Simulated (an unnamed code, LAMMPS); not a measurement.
# A ladder of settings on liquid dimethylformamide at 298 K (108 atoms), part 3 of 4

Aim: see how far forces, energy, pressure and gap of liquid dimethylformamide at 298 K (108 atoms) move when the settings change, and what each change costs. A setting counts as converged where the r.m.s. difference of forces stays under 1 % of the r.m.s. force.

unnamed code; Kohn-Sham DFT, PBE+D3(BJ), PAW (set soft_2), plane waves.

The cell: 27 C, 9 N, 9 O and 63 H. The network of contacts between molecules at the start is that of the classical potential that made the cell. The density was typed from a rule of thumb and may lie off the real one at this temperature. Sampling is at Γ alone, for a cell whose shortest periodic width is 10 Å.

So far. Step 5 (Charge +1 (smearing 0.025 eV, spin polarised)): Forces differ from the reference by 64 meV/Å r.m.s., 7.4 % of their size. It took 2.5 times the reference's time (shared host, so rough). The charged cell sits on a uniform background, and 4 levels, counted over both spins, are partly filled, with a moment of 0.97 μB; smearing, self-interaction or a start without moments can each leave the charge so.

### Step 7. Functional r2SCAN+D3(BJ) (500 eV)

The meta-GGA r2SCAN uses the kinetic energy density as well as the density and its gradient. Besides, the parameters of the dispersion term change with the functional and the cutoff goes from 420 to 500 eV.

This step: Kohn-Sham DFT, r2SCAN+D3(BJ), PAW (set soft_2), plane waves (unnamed code).

File input.yaml:

```yaml
crystal:
  lattice:
    - [10.49648, 0.0, 0.0]
    - [0.0, 10.49648, 0.0]
    - [0.0, 0.0, 10.49648]
  atoms:
    [... the 108 atom lines of step 3 ...]
kpoints:
  mp_grid: { grid: [1, 1, 1] }
hamiltonian:
  xc: r2scan
  dispersion: d3bj
scf:
  occupations: { method: fixed }
output:
  forces: true
  stress: true
  populations: true
  dos:
    method: { smearing: { sigma: 0.08 } }
    de: 0.1
    projected: { site_lists: { C: [C], H: [H], "N": ["N"], O: [O] } }
  eigenvalues: true
```

Command:

```bash
$ dft run input.yaml --threads 4 --pin off --max-ram 8192MiB --backend cpu --events-out ev --progress --plain --runs-dir out
```

Output:

```text
Warning: the engine holds no damping parameters fitted to this dispersion correction and functional, so the run takes those fitted to r2scan beside the three-body term, which d3bj leaves out (hamiltonian.dispersion, under Limitations)
[...]
Crystal: 108 atoms, lattice volume = 1156.461 Å³
Basis set: ecut = 500 eV, 29423 PW (Γ), exchange–correlation on 320×320×320 points (64 copies of the dense FFT grid, shifted against one another)
Bands: 243, of which v1, the nominal top of the filled ones, is band 135 counted from 1 (134 counted from 0)
Symmetry: 1 space group operations
[...]
k-points: 1
[...]
SCF iter   1: F=—  HF=-16387.288943 eV  |F-HF|=—  |Δ(HF+E_count)|=         —  Δρ=1.08e-2  dr2=1.31e0  dr2_τ=8.66e0  ethr=1.77e-3  ⟨swp⟩=5.0  Hψ=856  notcnv=0  defer=104
[...]
SCF iter  10: F=—  HF=-16385.798873 eV  |F-HF|=—  |Δ(HF+E_count)|=   9.07e-7  Δρ=3.42e-6  dr2=1.41e-7  dr2_τ=1.73e-8  ethr=1.91e-10  ⟨swp⟩=2.0  Hψ=273  notcnv=0  defer=105
SCF iter  11: F=-16385.798873 eV  HF=-16385.798873 eV  |F-HF|=2.17e-8  |Δ(HF+E_count)|=   9.08e-8  Δρ=1.24e-6  dr2=1.99e-8  dr2_τ=2.65e-9  ethr=3.70e-11  ⟨swp⟩=16.0  Hψ=1877  notcnv=0
SCF 1 converged in 11 iterations: F = -16385.798873 eV  dr2 = 1.99e-8
[...]
SCF converged after 11 iterations
Free energy (F): -16385.798873 eV
[...]
Internal energy: -16385.798873 eV  (E = F + TS)
E sigma→0 (E₀):  -16385.798873 eV
Fermi energy:    -1.140840 eV
[...]
Σ components = -16385.798873   (vs F -16385.798873, Δ=0.00e0)
--- Forces (eV/Å), atoms counted from 1 ---
  atom   1  C     -0.30442173    -1.12794688     1.19684286
  atom   2  N      0.66317738     2.17379035     0.90384777
  atom   3  C     -1.96025832    -3.03396653     0.22752920
  atom   4  C      1.30193430     0.49165723     0.09481169
[...]
atom 108  H     -0.14390672    -0.11868077     0.20953797
  max |Σ_I F_I| component: 1.72e-4 eV/Å
--- Stress (GPa, compression-positive) ---
       -0.383072       0.461179      -0.461902
        0.461179      -0.133169      -0.688344
       -0.461902      -0.688344      -1.482679
  P = ⅓ Tr σ = -0.6663 GPa (-6.663 kbar)
--- Band table (eV) ---
[...]
--- Löwdin populations: 108 sites ---
  site symbol       q [e]
     0      C      4.3457
     1      N      5.0948
     2      C      4.3428
[...]
107      H      0.8415
  spilling = 0.014241 (of n_electrons = 270.000000)
```

The job ended after 34 s (4 threads of Intel Xeon Platinum 8259CL at 2.50GHz (Skylake/Cascade Lake), shared host; peak memory 2.9 GiB).

Notices of the run: dispersion damping borrowed.

Forces differ from the reference by 173 meV/Å r.m.s., 20 % of their size; the pressure by -1.7 GPa and the gap by +0.43 eV. It took 34 s and 11 cycles; the reference's time can't be set against it, since the two runs asked for unlike analyses.

### Step 8. Accuracy high

The program's preset is set to high. The cutoff stays at 420 eV, so this doesn't test the plane-wave basis.

This step: Kohn-Sham DFT, PBE+D3(BJ), PAW (set soft_2), plane waves (unnamed code).

input.yaml, the sections that differ from step 7:

```yaml
hamiltonian:
  xc: pbe
  dispersion: d3bj
output:
  forces: true
  stress: true
  populations: true
  dos:
    method: { smearing: { sigma: 0.15 } }
    de: 0.1
    projected: { site_lists: { C: [C], H: [H], "N": ["N"], O: [O] } }
  eigenvalues: true
accuracy: high
# crystal, kpoints, scf: as in step 7
```

Output:

```text
[...]
Crystal: 108 atoms, lattice volume = 1156.461 Å³
Basis set: ecut = 420 eV, 22647 PW (Γ), exchange–correlation on 162×162×162 points (8 copies of the dense FFT grid, shifted against one another)
Bands: 243, of which v1, the nominal top of the filled ones, is band 135 counted from 1 (134 counted from 0)
Symmetry: 1 space group operations
[...]
k-points: 1
[...]
SCF iter   1: F=—  HF=-16347.982489 eV  |F-HF|=—  |Δ(HF+E_count)|=         —  Δρ=7.68e-3  dr2=6.11e-1  ethr=1.77e-3  ⟨swp⟩=5.0  Hψ=851  notcnv=0  defer=104
[...]
SCF iter  12: F=—  HF=-16347.879899 eV  |F-HF|=—  |Δ(HF+E_count)|=   1.66e-9  Δρ=4.85e-7  dr2=2.11e-9  ethr=3.77e-12  ⟨swp⟩=2.0  Hψ=271  notcnv=0
SCF iter  13: F=-16347.879899 eV  HF=-16347.879899 eV  |F-HF|=1.86e-10  |Δ(HF+E_count)|=  5.48e-10  Δρ=1.94e-7  dr2=4.53e-10  ethr=1.00e-12  ⟨swp⟩=5.0  Hψ=843  notcnv=0
SCF 1 converged in 13 iterations: F = -16347.879899 eV  dr2 = 4.53e-10
[...]
SCF converged after 13 iterations
Free energy (F): -16347.879899 eV
[...]
Internal energy: -16347.879899 eV  (E = F + TS)
E sigma→0 (E₀):  -16347.879899 eV
Fermi energy:    -0.813718 eV
[...]
Σ components = -16347.879899   (vs F -16347.879899, Δ=0.00e0)
--- Forces (eV/Å), atoms counted from 1 ---
  atom   1  C     -0.24312960    -1.17813584     1.00385271
  atom   2  N      0.59801866     2.30902766     0.85040948
  atom   3  C     -1.84781138    -2.91028162     0.32677845
  atom   4  C      1.20867693     0.61533093     0.40747049
[...]
atom 108  H     -0.37427101    -0.06905287     0.21467996
  max |Σ_I F_I| component: 7.08e-6 eV/Å
--- Stress (GPa, compression-positive) ---
        1.134651       0.335214      -0.488699
        0.335216       1.737563      -0.611533
       -0.488699      -0.611535       0.256265
  P = ⅓ Tr σ = 1.0428 GPa (10.428 kbar)
--- Band table (eV) ---
[...]
--- Löwdin populations: 108 sites ---
  site symbol       q [e]
     0      C      4.3583
     1      N      5.0755
     2      C      4.3550
[...]
107      H      0.8417
  spilling = 0.014065 (of n_electrons = 270.000000)
```

Run time: 13 s. Hardware: 4 threads; peak memory 1.3 GiB.

Forces differ from the reference by 0.006 meV/Å r.m.s., 7.0e-4 % of their size, well within a tolerance of 1 %.

### Step 9. Cutoff 600 eV

The basis is enlarged, to see how much basis error the reference still holds. It goes from 420 to 600 eV.

input.yaml, as its differences from that of step 8:

```diff
@@ -19,3 +19,3 @@
   dos:
-    method: { smearing: { sigma: 0.15 } }
+    method: { smearing: { sigma: 0.08 } }
     de: 0.1
@@ -23,2 +23,3 @@
   eigenvalues: true
-accuracy: high
+basis:
+  ecutwfc: "600 eV"
```

Output:

```text
[...]
Crystal: 108 atoms, lattice volume = 1156.461 Å³
Basis set: ecut = 600 eV, 38497 PW (Γ), exchange–correlation on 180×180×180 points (8 copies of the dense FFT grid, shifted against one another)
Bands: 243, of which v1, the nominal top of the filled ones, is band 135 counted from 1 (134 counted from 0)
Symmetry: 1 space group operations
[...]
k-points: 1
[...]
SCF iter   1: F=—  HF=-16348.318863 eV  |F-HF|=—  |Δ(HF+E_count)|=         —  Δρ=7.81e-3  dr2=6.17e-1  ethr=1.77e-3  ⟨swp⟩=5.0  Hψ=854  notcnv=0  defer=104
[...]
SCF iter  10: F=—  HF=-16348.215541 eV  |F-HF|=—  |Δ(HF+E_count)|=   4.52e-8  Δρ=3.70e-6  dr2=1.53e-7  ethr=3.70e-11  ⟨swp⟩=18.0  Hψ=1789  notcnv=0
SCF iter  11: F=-16348.215541 eV  HF=-16348.215541 eV  |F-HF|=1.48e-9  |Δ(HF+E_count)|=   1.74e-8  Δρ=9.65e-7  dr2=9.79e-9  ethr=3.70e-11  ⟨swp⟩=5.0  Hψ=764  notcnv=0
SCF 1 converged in 11 iterations: F = -16348.215541 eV  dr2 = 9.79e-9
[...]
SCF converged after 11 iterations
Free energy (F): -16348.215541 eV
[...]
Internal energy: -16348.215541 eV  (E = F + TS)
E sigma→0 (E₀):  -16348.215541 eV
Fermi energy:    -0.814242 eV
[...]
Σ components = -16348.215541   (vs F -16348.215541, Δ=0.00e0)
--- Forces (eV/Å), atoms counted from 1 ---
  atom   1  C     -0.24621045    -1.17231223     1.01178750
  atom   2  N      0.59814429     2.30500359     0.84908388
  atom   3  C     -1.85024602    -2.90944536     0.31904529
  atom   4  C      1.21129890     0.60988926     0.40677156
[...]
atom 108  H     -0.36541367    -0.07108743     0.21441853
  max |Σ_I F_I| component: 5.40e-5 eV/Å
--- Stress (GPa, compression-positive) ---
        1.104525       0.333901      -0.488382
        0.333903       1.703276      -0.611109
       -0.488382      -0.611110       0.225024
  P = ⅓ Tr σ = 1.0109 GPa (10.109 kbar)
--- Band table (eV) ---
[...]
--- Löwdin populations: 108 sites ---
  site symbol       q [e]
     0      C      4.3581
     1      N      5.0753
     2      C      4.3549
[...]
107      H      0.8418
  spilling = 0.014068 (of n_electrons = 270.000000)
```

The job ended after 17 s (4 threads; peak memory 1.9 GiB; 62 s of CPU time).

Forces differ from the reference by 4.9 meV/Å r.m.s., 0.57 % of their size, within a tolerance of 1 %; the energy by -3.1 meV/atom and the pressure by -0.032 GPa.

### Step 10. Support functions high

With localised support functions most steps grow linearly with size, though the diagonalisation grows faster unless the density matrix is cut; this run measures error and cost at this size.

This step: Kohn-Sham DFT, PBE+D3(BJ), PAW (set soft_2), localised support functions (high) (unnamed code).

input.yaml, the sections that differ from step 9:

```yaml
scf:
  occupations: { method: fixed }
  eigensolver: { kind: { support_functions: { accuracy: high } } }
  max_iter: 150
output:
  forces: true
  stress: true
  populations: true
  dos:
    method: { smearing: { sigma: 0.15 } }
    de: 0.1
    projected: { site_lists: { C: [C], H: [H], "N": ["N"], O: [O] } }
  eigenvalues: true
# crystal, kpoints, hamiltonian: as in step 9
# basis: removed
```

Output:

```text
Warning: scf.eigensolver.kind.support_functions: disabling space-group detection — the functions' gradient is summed over unrotated k-points, so no spatial operation reduces the k-mesh or symmetrises the density; time reversal is kept, so that k and −k are solved as one point where they differ and the mesh holds both, and exact exchange and, on two spinor components, a DFT+U term hold to it where the run has them: [...]
Warning: basis.ecutwfc = 631 eV, auto-derived: no grid that the accuracy of the support functions lays serves the files at the lower one that their records recommend; a deck with other species or settings can derive another value
settings of this run that can trade accuracy for cost: scf.eigensolver.kind.support_functions [...]
Engine: dft, x86_64-unknown-linux-gnu
Pseudopotentials: kind: paw
Pseudopotential: C, paw, valence charge 4, recommended cutoff 420 eV (normal), C.paw
Pseudopotential: N, paw, valence charge 5, recommended cutoff 420 eV (normal), N.paw
Pseudopotential: O, paw, valence charge 6, recommended cutoff 420 eV (normal), O.paw
Pseudopotential: H, paw, valence charge 1, recommended cutoff 420 eV (normal), H.paw
[... 5 lines on functional and potentials left out ...]
Error: memory limit exceeded: the `scf loop` phase needs 8.44 GiB against the run's memory maximum of 8.00 GiB; largest carriers: support functions 5.74 GiB, kept support functions 0.93 GiB, density mixer 0.54 GiB, unmodelled-tail allowance 0.36 GiB, ion tables 0.34 GiB; [...]
with nothing else changed it takes a maximum of at least 8.44 GiB, with nothing to spare, and 9.29 GiB leaves up to a tenth: --max-ram 9.29GiB where that set the maximum, else more of the term that did, and with no share typed, where 9.29 GiB is over 0.88 of the host's memory or its container's limit, [...]
```

Run time: 7.4 s. Hardware: 4 threads; peak memory 0.62 GiB.

The run ended with an error.

The program's message: “Error: memory limit exceeded: the `scf loop` phase needs 8.44 GiB against the run's memory maximum of 8.00 GiB; largest carriers: support functions 5.74 GiB, kept support functions 0.93 GiB, density m …”

The refusal is over memory: the job needs 8.44 GiB where 8.00 GiB were allowed.

### Step 11. Support functions high

After the refusal for memory the run is tried again with basis.xc_grid typed, in the hope of saving memory. Against the reference, the basis becomes support functions and the exchange-correlation grid changes.

input.yaml, as its differences from that of step 10:

```diff
@@ -25 +25,3 @@
   eigenvalues: true
+basis:
+  xc_grid: 1
```

Output:

```text
Warning: scf.eigensolver.kind.support_functions: disabling space-group detection — the functions' gradient is summed over unrotated k-points, so no spatial operation reduces the k-mesh or symmetrises the density; time reversal is kept, so that k and −k are solved as one point where they differ and the mesh holds both, and exact exchange and, on two spinor components, a DFT+U term hold to it where the run has them: [...]
Warning: basis.ecutwfc = 631 eV, auto-derived: no grid that the accuracy of the support functions lays serves the files at the lower one that their records recommend; a deck with other species or settings can derive another value
Warning: support functions under the default level of basis.xc_grid: at basis.xc_grid: 1 exchange and correlation are summed on fewer points, where forces can miss the bounds of the functions' level; take no difference of energies between a run at 1 and one at another level, and run at basis.xc_grid: [...]
settings of this run that can trade accuracy for cost: scf.eigensolver.kind.support_functions [...]
Engine: dft, x86_64-unknown-linux-gnu
Pseudopotentials: kind: paw
Pseudopotential: C, paw, valence charge 4, recommended cutoff 420 eV (normal), C.paw
Pseudopotential: N, paw, valence charge 5, recommended cutoff 420 eV (normal), N.paw
Pseudopotential: O, paw, valence charge 6, recommended cutoff 420 eV (normal), O.paw
Pseudopotential: H, paw, valence charge 1, recommended cutoff 420 eV (normal), H.paw
[... 5 lines on functional and potentials left out ...]
Error: memory limit exceeded: the `scf loop` phase needs 8.40 GiB against the run's memory maximum of 8.00 GiB; largest carriers: support functions 5.74 GiB, kept support functions 0.93 GiB, density mixer 0.54 GiB, unmodelled-tail allowance 0.36 GiB, iteration grids 0.32 GiB; [...]
with nothing else changed it takes a maximum of at least 8.40 GiB, with nothing to spare, and 9.24 GiB leaves up to a tenth: --max-ram 9.24GiB where that set the maximum, else more of the term that did, and with no share typed, where 9.24 GiB is over 0.88 of the host's memory or its container's limit, [...]
```

Elapsed: 7.4 s, on 4 threads; peak memory 0.61 GiB.

The run ended with an error.

The program's message: “Error: memory limit exceeded: the `scf loop` phase needs 8.40 GiB against the run's memory maximum of 8.00 GiB; largest carriers: support functions 5.74 GiB, kept support functions 0.93 GiB, density m …”

The refusal is over memory: the job needs 8.40 GiB where 8.00 GiB were allowed.

### Step 12. Functional RPBE+D3(BJ)

This functional strengthens the gradient correction of exchange, which tends to weaken binding against PBE. Besides, the parameters of the dispersion term change with the functional.

This step: Kohn-Sham DFT, RPBE+D3(BJ), PAW (set soft_2), plane waves (unnamed code).

input.yaml, the sections that differ from step 11:

```yaml
hamiltonian:
  xc: rpbe
  dispersion: d3bj
scf:
  occupations: { method: fixed }
output:
  forces: true
  stress: true
  populations: intrinsic
  dos:
    method: { smearing: { sigma: 0.08 } }
    de: 0.1
    projected: { site_lists: { C: [C], H: [H], "N": ["N"], O: [O] } }
  eigenvalues: true
# crystal, kpoints: as in step 11
# basis: removed
```

Output:

```text
[...]
Crystal: 108 atoms, lattice volume = 1156.461 Å³
Basis set: ecut = 420 eV, 22647 PW (Γ), exchange–correlation on 144×144×144 points (8 copies of the dense FFT grid, shifted against one another)
Bands: 243, of which v1, the nominal top of the filled ones, is band 135 counted from 1 (134 counted from 0)
Symmetry: 1 space group operations
[...]
k-points: 1
[...]
SCF iter   1: F=—  HF=-16430.695772 eV  |F-HF|=—  |Δ(HF+E_count)|=         —  Δρ=9.20e-3  dr2=8.33e-1  ethr=1.77e-3  ⟨swp⟩=5.0  Hψ=853  notcnv=0  defer=105
[...]
SCF iter  10: F=—  HF=-16430.552259 eV  |F-HF|=—  |Δ(HF+E_count)|=   1.34e-7  Δρ=4.84e-6  dr2=2.58e-7  ethr=3.70e-11  ⟨swp⟩=19.0  Hψ=1793  notcnv=0
SCF iter  11: F=-16430.552259 eV  HF=-16430.552259 eV  |F-HF|=1.41e-8  |Δ(HF+E_count)|=   7.24e-8  Δρ=1.16e-6  dr2=1.36e-8  ethr=3.70e-11  ⟨swp⟩=4.0  Hψ=882  notcnv=0
SCF 1 converged in 11 iterations: F = -16430.552259 eV  dr2 = 1.36e-8
[...]
SCF converged after 11 iterations
Free energy (F): -16430.552259 eV
[...]
Internal energy: -16430.552259 eV  (E = F + TS)
E sigma→0 (E₀):  -16430.552259 eV
Fermi energy:    -0.700593 eV
[...]
Σ components = -16430.552259   (vs F -16430.552259, Δ=0.00e0)
--- Forces (eV/Å), atoms counted from 1 ---
  atom   1  C     -0.30103556    -1.06892122     1.12973344
  atom   2  N      0.67788616     2.37416676     0.86808106
  atom   3  C     -1.90843520    -2.89816875     0.16894694
  atom   4  C      1.20262977     0.63415203     0.59214398
[...]
atom 108  H     -0.32808930    -0.09272024     0.22745256
  max |Σ_I F_I| component: 6.99e-6 eV/Å
--- Stress (GPa, compression-positive) ---
        1.388747       0.302712      -0.505607
        0.302714       2.126778      -0.595025
       -0.505607      -0.595027       0.558259
  P = ⅓ Tr σ = 1.3579 GPa (13.579 kbar)
--- Band table (eV) ---
[...]
--- intrinsic populations: 108 sites ---
  site symbol       q [e]
     0      C      4.4216
     1      N      5.1340
     2      C      4.4156
[...]
107      H      0.8618
  spilling = -0.000000 (of n_electrons = 270.000000)
```

Wall time 11 s (4 threads); peak memory 1.2 GiB; 39 s of CPU time.

Forces differ from the reference by 71 meV/Å r.m.s., 8.3 % of their size; the pressure by +0.32 GPa and the gap by +0.066 eV.

### Step 13. A changed input

The input is spoilt on purpose; the run shows how that looks.

This step: Kohn-Sham DFT, PBE+D3(BJ), PAW (set soft_2), localised support functions (low), truncated density matrix (unnamed code).

input.yaml, the sections that differ from step 12:

```yaml
hamiltonian:
  xc: pbe
  dispersion: d3bj
scf:
  occupations: { method: fixed }
  eigensolver:
    kind:
      support_functions: { accuracy: low, density_matrix: { truncated: {} } }
  max_iter: 60
output:
  forces: true
  eigenvalues: true
  populations: true
# crystal, kpoints: as in step 12
```

Output:

```text
Error: 2 input errors — fix all and re-run
  1. scf.eigensolver.kind.support_functions.density_matrix.truncated with output.eigenvalues: true / output.band_residual_tolerance — output.eigenvalues: true solves for levels over bands that are not computed with a truncated density matrix; leave output.eigenvalues out, or use density_matrix: full
  2. scf.eigensolver.kind.support_functions.density_matrix.truncated with output.populations / output.dos.projected / output.hubbard — populations and occupation matrices are of bands that are not computed with a truncated density matrix; use density_matrix: full
```

Wall time 0.03 s (4 threads); peak memory 0.047 GiB.

The run ended with an error.

The program's message: “Error: 2 input errors — fix all and re-run”

The fault in the input: levels asked of a truncated density matrix (support_functions.accuracy = "low" and support_functions.density_matrix.truncated = {}). The fix is to ask for no levels or populations, or keep the full density matrix.

(Continued in part 4 of 4.)

[Logs are printed without paths, hosts, clocks, repeated set-up lines and the standing remarks that a program may print on its own settings, such as how far it seeks lower states.]

[Hosts, paths, dates, database ids (printed as entryN), source tags and the programs' standing remarks are cut or masked in the printed files.]
